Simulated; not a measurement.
Records of electronic-structure calculations.

**La2Mn2Cd, from a guessed structure to a relaxed one**

The structure is orthorhombic, space group Cmmm (No. 65). Conventional cell: a = 4.198 Å, b = 14.653 Å, c = 4.083 Å, α = 90.00°, β = 90.00°, γ = 90.00°. Nearest to La lie 6 Mn at 3.08 to 3.16 Å. Cd has 2 Mn at 2.94 Å nearest. Nearest to Mn lie 2 Mn at 2.55 Å and 1 Cd at 2.94 Å and 6 La at 3.08 to 3.16 Å. Farther neighbours are not listed.

```xyz
5
Lattice="2.0989 -7.3266 0.0000 2.0989 7.3266 0.0000 0.0000 0.0000 4.0827" Properties=species:S:1:pos:R:3 pbc="T T T"
La    2.0989    1.9717    2.0414
La    2.0989   -1.9717    2.0414
Cd    0.0000    0.0000    0.0000
Mn    2.0989    4.3850    0.0000
Mn    2.0989   -4.3850    0.0000
```

- method: DFT, PBE, plane-wave PAW, files of the set soft_1, scalar-relativistic, ferromagnetic start, cell and ions relaxed at zero pressure; PAW set soft_1 (and 1 further level or step)
- program: unnamed code
- settings of one run: cutoff 420 eV, 7×7×7 k-mesh, Fermi-Dirac occupations, smearing width 0.05 eV, collinear spin, PAW set soft 1, starting moments 0 0 0 4 4 μB
- cost: 2 runs, 2.9 min in all on 4 threads of Arm Neoverse V1, shared host (the runs of this entry)
- notes: The run is spin-polarised, with a total moment of 5.33 μB a cell (absolute 7.01). Bands cross the Fermi level, so it is a metal or semimetal at this level. Spin-orbit coupling is left out, which can matter for elements this heavy.
- space group, relaxed: Cmmm
- conventional cell: a = 4.198, b = 14.653, c = 4.083 Å; α = 90.0°, β = 90.0°, γ = 90.0°
- volume per atom: 25.11 Å³ (guess 24.01)
- total moment: 5.33 μB in the cell of 5 atoms

La2Mn2Cd relaxes to Cmmm with a = 4.198, b = 14.653 and c = 4.083 Å. The guessed volume was 4 % too small.

[Logs are printed without paths, hosts, clocks, repeated set-up lines and the standing remarks that a program may print on its own settings, such as how far it seeks lower states.]

[Hosts, paths, dates, database ids (printed as entryN), source tags and the programs' standing remarks are cut or masked in the printed files.]
